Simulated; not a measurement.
# Levels of theory for the phonons of Li6PN (built on the sites of a database entry of Li3P), part 3 of 3

Aim: how much do the phonons of Li6PN (built on the sites of a database entry of Li3P) hang on the functional and the potentials, and what does each cost?

DFT PBEsol, scalar-relativistic, plane waves, PAW (the session's first sound run).

So far, highest optical mode at the zone centre (no LO-TO term) (cm⁻¹): step 5 (phonons at this level, cutoff 420 eV, task phonons by …, PBEsol, PAW) 607; step 7 (LDA, PAW, cell volume -5.2 %) 629.

The structure was built from a prototype and need not be the compound's stable phase.

### 9. Phonons at this level, cutoff 420 eV, task phonons by linear response (run 3)

Level of this step: DFT PBE, scalar-relativistic, plane waves, PAW.

Phonons at this level's own cell.

Contents of input.yaml:

```yaml
crystal:
  lattice:
    - [3.9606680348, 0.0, 0.0]
    - [-1.9803340174, 3.4300391341, 0.0]
    - [0.0, 0.0, 6.9457014852]
  atoms:
    - { symbol: Li, position: [0.0, 0.0, 0.25] }
    - { symbol: Li, position: [0.0, 0.0, 0.75] }
    - { symbol: Li, position: [0.3333333333, 0.6666666667, 0.5541100289] }
    - { symbol: Li, position: [0.6666666667, 0.3333333333, 0.0932607838] }
    - { symbol: Li, position: [0.3333333333, 0.6666666667, 0.9458899711] }
    - { symbol: Li, position: [0.6666666667, 0.3333333333, 0.4067392162] }
    - { symbol: "N", position: [0.3333333333, 0.6666666667, 0.25] }
    - { symbol: P, position: [0.6666666667, 0.3333333333, 0.75] }
kpoints:
  mp_grid: { grid: [9, 9, 4] }
hamiltonian:
  xc: pbe
scf:
  occupations: { method: fixed }
output:
  eigenvalues: true
phonons:
  method: dfpt
  dielectric: true
  rigid_motions: translations
```

Command:

```bash
> dft run input.yaml --threads 8 --pin off --max-ram 14336MiB --backend cpu --events-out ev --progress --plain --runs-dir out
```

Numbers of over 12 decimals in the logs are rounded to 6 here.

Log:

```text
[...]
Crystal: 8 atoms, lattice volume = 94.359 Å³
Basis set: ecut = 420 eV, 1859 PW (Γ), exchange–correlation on 54×54×96 points (8 copies of the dense FFT grid, shifted against one another)
Bands: 22, of which v1, the nominal top of the filled ones, is band 14 counted from 1 (13 counted from 0)
Symmetry: 12 space group operations
k-points: 95 of 324 (irreducible under 2 space group operations, time reversal used)
[...]
ω (cm⁻¹)  modes    IR ((D/Å)²/amu)
[...]
optical modes at Γ + LO–TO along q̂ = [0.0000, 1.0000, 0.0000]:
      ω (cm⁻¹)  modes    IR ((D/Å)²/amu)
[...]
optical modes at Γ + LO–TO along q̂ = [0.0000, 0.0000, 1.0000]:
      ω (cm⁻¹)  modes    IR ((D/Å)²/amu)
[...]
430.66      2             8.1958
        499.88      1            31.7398
        581.15      2             5.7065
        596.66      1             0.0000
[key lines of the parts left out:]
SCF converged after 8 iterations
Free energy (F): -2371.366990 eV
Fermi energy:    3.868899 eV
```

Run time: 44 s. Hardware: 8 threads of Arm Neoverse V2, shared host; peak memory 1.2 GiB; 5.3 min of CPU time.

The highest optical mode at the zone centre (no LO-TO term) is 596.7 cm⁻¹, -10.7 cm⁻¹ against the base run, at a volume +2.3 % from the base. Acoustic zeros apart, the lowest mode solved is imaginary, 21.7i cm⁻¹, so the energy falls along it.

The log warns of the k mesh: “the force constants stand on the 9×9×4 k-mesh, whose period is 12.06 times the interband length at k = (0.3333, 0.3333, 0.0000), direct gap 1.892 eV, under 14: take them and everything formed from them as unconverged”.

### 10. Relaxation at the next level, cutoff 500 eV, level r2SCAN+rVV10, PAW

The meta-GGA r2SCAN uses the kinetic energy density and often gives cells nearer experiment than a GGA. The rVV10 kernel adds long-range dispersion to the meta-GGA, which matters where layers or molecules are weakly bound. The cell is relaxed at this level first, starting from the base cell; the level goes from PBEsol, PAW to r2SCAN+rVV10, PAW, with a cutoff of 500 eV. More than one thing changes, so a shift can't be laid on one alone.

This step: DFT r2SCAN+rVV10, scalar-relativistic, plane waves, PAW.

Contents of input.yaml:

```yaml
crystal:
  lattice:
    - [3.9283552108, 0.0, 0.0]
    - [-1.9641776054, 3.4020554076, 0.0]
    - [0.0, 0.0, 6.9010657981]
  atoms:
    - { symbol: Li, position: [0.0, 0.0, 0.25] }
    - { symbol: Li, position: [0.0, 0.0, 0.75] }
    - { symbol: Li, position: [0.3333333333, 0.6666666667, 0.5543593688] }
    - { symbol: Li, position: [0.6666666667, 0.3333333333, 0.0939335581] }
    - { symbol: Li, position: [0.3333333333, 0.6666666667, 0.9456406312] }
    - { symbol: Li, position: [0.6666666667, 0.3333333333, 0.4060664419] }
    - { symbol: "N", position: [0.3333333333, 0.6666666667, 0.25] }
    - { symbol: P, position: [0.6666666667, 0.3333333333, 0.75] }
kpoints:
  mp_grid: { grid: [9, 9, 4] }
hamiltonian:
  xc: r2scan
  dispersion: rvv10
scf:
  occupations: { method: fixed }
output:
  forces: true
  stress: true
  eigenvalues: true
relax:
  adjacent_minimum: "off"
  f_tol: 0.001
  max_steps: 60
  cell: { stress_tol: 0.01 }
```

Log:

```text
[...]
Crystal: 8 atoms, lattice volume = 92.229 Å³
Basis set: ecut = 500 eV, 2335 PW (Γ), exchange–correlation on 144×144×240 points (64 copies of the dense FFT grid, shifted against one another)
Bands: 22, of which v1, the nominal top of the filled ones, is band 14 counted from 1 (13 counted from 0)
Symmetry: 12 space group operations
[...]
- [0.0, 0.0, 6.906763]
  atoms:
    - { symbol: Li, position: [0, 0, 0.250000] }
    - { symbol: Li, position: [0, 0, 0.750000] }
    - { symbol: Li, position: [0.333333, 0.666667, 0.554189] }
    - { symbol: Li, position: [0.666667, 0.333333, 0.094578] }
    - { symbol: Li, position: [0.333333, 0.666667, 0.945811] }
    - { symbol: Li, position: [0.666667, 0.333333, 0.405422] }
    - { symbol: N, position: [0.333333, 0.666667, 0.250000] }
    - { symbol: P, position: [0.666667, 0.333333, 0.750000] }
[key lines of the parts left out:]
SCF converged after 6 iterations
Free energy (F): -2377.570959 eV
Fermi energy:    3.876620 eV
P = ⅓ Tr σ = 0.0003 GPa (0.003 kbar)
```

The job ended after 19 s (8 threads; peak memory 0.76 GiB; 2.4 min of CPU time).

Step by step:

```csv
step,energy less that of the first step (eV),largest force component (eV/Å),pressure (GPa),volume (Å³)
1,0.0000,0.0544,0.31,92.23
2,-0.0007,0.0078,0.10,92.57
3,-0.0008,0.0025,0.01,92.73
4,-0.0008,0.0012,0.00,92.75
5,-0.0008,0.0010,0.00,92.75
6,-0.0008,0.0003,0.00,92.75
7*,-0.0008,0.0003,0.00,92.75
```

Relaxation steps marked * repeat the geometry before them on a plane-wave basis chosen anew for their cell, so energy and pressure can jump there. Relaxation step 5 was tried and not accepted.

The run keeps the 12 symmetry operations that it works with, so distortions that break them were not tested.

```csv
"conventional cell, symmetrised",before,after,change
a (Å),3.928,3.938,+0.2 %
b (Å),3.928,3.938,+0.2 %
c (Å),6.901,6.907,+0.1 %
volume (Å³/atom),11.53,11.59,+0.6 %
```

Final coordinates:

```
Li N P
1.0
     3.93779    0.00000    0.00000
    -1.96889    3.41022    0.00000
     0.00000    0.00000    6.90676
Li N P
6 1 1
Cartesian
  0.0000 0.0000 1.7267
  0.0000 0.0000 5.1801
  0.0000 2.2735 3.8277
  1.9689 1.1367 0.6532
  0.0000 2.2735 6.5325
  1.9689 1.1367 2.8002
  0.0000 2.2735 1.7267
  1.9689 1.1367 5.1801
```

The volume is 11.59 Å³/atom, +0.6 % against the base level.

The cell grew by 0.6 % in volume.

### 11. Phonons at this level, cutoff 500 eV, task phonons by finite displacements

Phonons at this level's own cell. They come from finite displacements.

Contents of input.yaml:

```yaml
crystal:
  lattice:
    - [3.9377852116, 0.0, 0.0]
    - [-1.9688926058, 3.4102220279, 0.0]
    - [0.0, 0.0, 6.9067626312]
  atoms:
    - { symbol: Li, position: [0.0, 0.0, 0.25] }
    - { symbol: Li, position: [0.0, 0.0, 0.75] }
    - { symbol: Li, position: [0.3333333333, 0.6666666667, 0.5541893509] }
    - { symbol: Li, position: [0.6666666667, 0.3333333333, 0.0945782563] }
    - { symbol: Li, position: [0.3333333333, 0.6666666667, 0.9458106491] }
    - { symbol: Li, position: [0.6666666667, 0.3333333333, 0.4054217437] }
    - { symbol: "N", position: [0.3333333333, 0.6666666667, 0.25] }
    - { symbol: P, position: [0.6666666667, 0.3333333333, 0.75] }
kpoints:
  mp_grid: { grid: [9, 9, 4] }
hamiltonian:
  xc: r2scan
  dispersion: rvv10
scf:
  occupations: { method: fixed }
output:
  eigenvalues: true
phonons:
  method: fd
  supercell: [1, 1, 1]
```

Log:

```text
[...]
Crystal: 8 atoms, lattice volume = 92.749 Å³
Basis set: ecut = 500 eV, 2335 PW (Γ), exchange–correlation on 324×324×540 points (729 copies of the dense FFT grid, shifted against one another)
Bands: 22, of which v1, the nominal top of the filled ones, is band 14 counted from 1 (13 counted from 0)
Symmetry: 12 space group operations
k-points: 36 of 324 (time reversal used)
[...]
largest difference from the sums on the solved wave vectors: F 2.60e-1 eV, S 5.18e-4 and C_V 2.58e-4 eV/K
  zero-point energy: 0.489490 eV/cell   skipped modes (ω ≤ 0): 3   left out of the sums: 4.29e-5 of the cell's modes: C_V's classical limit lies that fraction below 3 k_B per atom; for a crystal, a wire or a layer, F and S can be off by more, and a phonons.interpolated_qmesh denser along its periods is the remedy for the sampling
[key lines of the parts left out:]
SCF converged after 2 iterations
Free energy (F): -2377.570957 eV
Fermi energy:    3.876621 eV
```

Elapsed: 4.6 min, on 8 threads; peak memory 3.8 GiB; 36 min of CPU time.

The highest optical mode at the zone centre (no LO-TO term) is 616.8 cm⁻¹, +9.4 cm⁻¹ against the base run, at a volume +0.6 % from the base. Acoustic zeros apart, the lowest mode solved is real, 60.8 cm⁻¹.

### 12. Relaxation at the next level, cutoff 250 eV, level PBEsol, PAW, 250 eV

This rung keeps the level and lowers the cutoff, to see what a cheap basis costs in accuracy. The cell is relaxed at this level first, starting from the base cell; the level goes from PBEsol, PAW to PBEsol, PAW, 250 eV, with a cutoff of 250 eV.

This step: DFT PBEsol, scalar-relativistic, plane waves, PAW.

Contents of input.yaml:

```yaml
crystal:
  lattice:
    - [3.9283552108, 0.0, 0.0]
    - [-1.9641776054, 3.4020554076, 0.0]
    - [0.0, 0.0, 6.9010657981]
  atoms:
    - { symbol: Li, position: [0.0, 0.0, 0.25] }
    - { symbol: Li, position: [0.0, 0.0, 0.75] }
    - { symbol: Li, position: [0.3333333333, 0.6666666667, 0.5543593688] }
    - { symbol: Li, position: [0.6666666667, 0.3333333333, 0.0939335581] }
    - { symbol: Li, position: [0.3333333333, 0.6666666667, 0.9456406312] }
    - { symbol: Li, position: [0.6666666667, 0.3333333333, 0.4060664419] }
    - { symbol: "N", position: [0.3333333333, 0.6666666667, 0.25] }
    - { symbol: P, position: [0.6666666667, 0.3333333333, 0.75] }
kpoints:
  mp_grid: { grid: [9, 9, 4] }
hamiltonian:
  xc: pbesol
scf:
  occupations: { method: fixed }
output:
  forces: true
  stress: true
  eigenvalues: true
  write_density: true
  write_potential: true
  elf: true
  volumetric_format: npy
basis:
  ecutwfc: 250.0
relax:
  adjacent_minimum: "off"
  f_tol: 0.001
  max_steps: 60
  cell: { stress_tol: 0.01 }
```

Log:

```text
Warning: basis.ecutwfc = 250 eV is below the records' recommended 420 eV, and the density's cutoff is lower with it unless basis.ecutrho_ratio is high enough to keep the records' density cutoff: compare with a run at a higher cutoff
[...]
Crystal: 8 atoms, lattice volume = 92.229 Å³
[...]
- [0.0, 0.0, 6.905883]
  atoms:
    - { symbol: Li, position: [0, 0, 0.25] }
    - { symbol: Li, position: [0, 0, 0.75] }
    - { symbol: Li, position: [0.333333, 0.666667, 0.554457] }
    - { symbol: Li, position: [0.666667, 0.333333, 0.093807] }
    - { symbol: Li, position: [0.333333, 0.666667, 0.945543] }
    - { symbol: Li, position: [0.666667, 0.333333, 0.406193] }
    - { symbol: N, position: [0.333333, 0.666667, 0.25] }
    - { symbol: P, position: [0.666667, 0.333333, 0.75] }
[key lines of the parts left out:]
SCF converged after 7 iterations
Free energy (F): -2338.832461 eV
Fermi energy:    3.939749 eV
P = ⅓ Tr σ = 0.0028 GPa (0.028 kbar)
```

Elapsed: 8.8 s, on 8 threads; peak memory 0.47 GiB; 60 s of CPU time.

Step by step:

```csv
step,energy less that of the first step (eV),largest force component (eV/Å),pressure (GPa),volume (Å³)
1,0.0000,0.0089,0.31,92.23
2,0.0202,0.0065,0.01,92.54
3,0.0214,0.0038,0.00,92.56
4,0.0216,0.0009,0.00,92.56
5,0.0214,0.0004,0.00,92.56
6*,0.0033,0.0008,0.14,92.56
7,0.0131,0.0004,0.03,92.71
8,0.0167,0.0001,-0.01,92.76
9,0.0160,0.0000,0.00,92.75
10*,0.0016,0.0006,0.04,92.75
11,0.0050,0.0000,0.01,92.80
12*,0.0023,0.0003,0.01,92.80
13,0.0035,0.0136,0.00,92.82
14,0.0035,0.0000,0.00,92.82
15*,0.0016,0.0001,0.00,92.82
```

Relaxation steps marked * repeat the geometry before them on a plane-wave basis chosen anew for their cell, so energy and pressure can jump there. Relaxation step 13 was tried and not accepted.

Forces are held to the 12 operations that the run works with; a distortion that breaks them can't arise in this run.

```csv
"conventional cell, symmetrised",before,after,change
a (Å),3.928,3.940,+0.3 %
b (Å),3.928,3.940,+0.3 %
c (Å),6.901,6.906,+0.1 %
volume (Å³/atom),11.53,11.60,+0.6 %
```

The volume is 11.60 Å³/atom, +0.6 % against the base level.

### 13. Phonons at this level, cutoff 250 eV, task phonons by linear response

Phonons at this level's own cell.

Contents of input.yaml:

```yaml
crystal:
  lattice:
    - [3.9395415303, 0.0, 0.0]
    - [-1.9697707652, 3.4117430445, 0.0]
    - [0.0, 0.0, 6.9058825619]
  atoms:
    - { symbol: Li, position: [0.0, 0.0, 0.25] }
    - { symbol: Li, position: [0.0, 0.0, 0.75] }
    - { symbol: Li, position: [0.3333333333, 0.6666666667, 0.5544574224] }
    - { symbol: Li, position: [0.6666666667, 0.3333333333, 0.0938072083] }
    - { symbol: Li, position: [0.3333333333, 0.6666666667, 0.9455425776] }
    - { symbol: Li, position: [0.6666666667, 0.3333333333, 0.4061927917] }
    - { symbol: "N", position: [0.3333333333, 0.6666666667, 0.25] }
    - { symbol: P, position: [0.6666666667, 0.3333333333, 0.75] }
kpoints:
  mp_grid: { grid: [9, 9, 4] }
hamiltonian:
  xc: pbesol
scf:
  occupations: { method: fixed }
output:
  eigenvalues: true
basis:
  ecutwfc: 250.0
phonons:
  method: dfpt
  dielectric: true
  rigid_motions: translations
```

Log:

```text
[...]
Crystal: 8 atoms, lattice volume = 92.820 Å³
Basis set: ecut = 250 eV, 845 PW (Γ), exchange–correlation on 48×48×72 points (8 copies of the dense FFT grid, shifted against one another)
Bands: 22, of which v1, the nominal top of the filled ones, is band 14 counted from 1 (13 counted from 0)
Symmetry: 12 space group operations
[...]
ω (cm⁻¹)  modes    IR ((D/Å)²/amu)
[...]
optical modes at Γ + LO–TO along q̂ = [0.0000, 1.0000, 0.0000]:
      ω (cm⁻¹)  modes    IR ((D/Å)²/amu)
[...]
optical modes at Γ + LO–TO along q̂ = [0.0000, 0.0000, 1.0000]:
      ω (cm⁻¹)  modes    IR ((D/Å)²/amu)
[...]
442.37      2             6.9949
        496.66      1            29.6124
        591.10      2             5.4069
        607.47      1             0.0000
[key lines of the parts left out:]
SCF converged after 9 iterations
Free energy (F): -2338.832461 eV
Fermi energy:    3.939750 eV
```

Run time: 34 s. Hardware: 8 threads; peak memory 1.3 GiB.

The highest optical mode at the zone centre (no LO-TO term) is 607.5 cm⁻¹, +0.1 cm⁻¹ against the base run, at a volume +0.6 % from the base. Acoustic zeros apart, the lowest mode solved is real, 122 cm⁻¹.

The log warns of the k mesh: “the force constants stand on the 9×9×4 k-mesh, whose period is 11.78 times the interband length at k = (0.3333, 0.3333, 0.0000), direct gap 1.837 eV, under 14: take them and everything formed from them as unconverged”.

### 14. Side by side

Times are for 8 threads of Arm Neoverse V2, shared host. The series side by side:

```csv
no.,level,highest optical mode at the zone centre (no LO-TO term) (cm⁻¹),volume per atom (Å³),lowest optical zone-centre mode (cm⁻¹),time,memory (GiB)
1,"PBEsol, PAW",607.4,11.53,67.82,44 s,1.1
2,"LDA, PAW",628.9,10.93,95.53,39 s,1.1
3,"PBE, PAW",596.7,11.79,-21.71,44 s,1.2
4,"r2SCAN+rVV10, PAW",616.8,11.59,60.81,4.6 min,3.8
5,"PBEsol, PAW, 250 eV",607.5,11.60,122.5,34 s,1.3
```

### 15. The ladder

All rungs together, with their cost.

Cost is the CPU time of the rung's last relaxation and its phonon run, which differ in method or in what they compute, so the costs are not like for like. Ladder, by row:

```csv
level,volume (Å³/atom),gap on mesh (eV),highest optical mode at Γ (cm⁻¹),"lowest solved mode, acoustic zeros apart (cm⁻¹)",highest frequency (cm⁻¹),zero-point energy (eV/cell),mean ε∞,core-minutes
"PBEsol, PAW",11.53,0.415,607.4,67.8,–,–,6.812,5.6
"LDA, PAW",10.93,0.284,628.9,95.5,–,–,6.67,5.6
"PBE, PAW",11.79,0.536,596.7,-21.7,–,–,6.783,6.2
"r2SCAN+rVV10, PAW",11.59,0.875,616.8,60.8,–,–,–,38.2
"PBEsol, PAW, 250 eV",11.6,0.442,607.5,122.5,–,–,6.823,5.1
```

### 16. Summary of results

```yaml
highest_optical_mode_at_the_zone_centre_no_lo_to_term_pbesol_paw: 607 cm⁻¹
highest_optical_mode_at_the_zone_centre_no_lo_to_term_lda_paw: 629 cm⁻¹
highest_optical_mode_at_the_zone_centre_no_lo_to_term_pbe_paw: 597 cm⁻¹
highest_optical_mode_at_the_zone_centre_no_lo_to_term_r2scan_rvv10_paw: 617 cm⁻¹
highest_optical_mode_at_the_zone_centre_no_lo_to_term_pbesol_paw_250_ev: 607 cm⁻¹
```

What this shows: Across the rungs the highest optical mode at the zone centre (no LO-TO term) spans 597 cm⁻¹ (PBE, PAW) to 629 cm⁻¹ (LDA, PAW), a spread of 5.3 % of the base value, while the cell spans 10.93 (LDA, PAW) to 11.79 Å³/atom (PBE, PAW). Whether the structure is stable hangs on the level: modes beyond 10i cm⁻¹ appear under PBE, PAW alone. The phonon runs cost from 4.1 min (PBEsol, PAW, 250 eV) to 36 min (r2SCAN+rVV10, PAW) of CPU time. The rungs differ in method, mesh or in what they compute (field response, Raman tensors), so these times are not like for like. The lowest optical mode at Γ spans -22 cm⁻¹ (PBE, PAW) to 122 cm⁻¹ (PBEsol, PAW, 250 eV) (negative means imaginary). With the field response the log warns that the k mesh is coarse for the force constants too, so the frequencies may not be converged. The program warns that a cutoff lies under the one recommended for the potentials. The starting cell was built on a prototype and not taken from a measurement, so the phase need not exist. These are harmonic frequencies at zero temperature: anharmonic shifts, linewidths and thermal expansion are left out.

[Logs are printed without paths, hosts, clocks, repeated set-up lines and the standing remarks that a program may print on its own settings, such as how far it seeks lower states.]

[Hosts, paths, dates, database ids (printed as entryN), source tags and the programs' standing remarks are cut or masked in the printed files.]
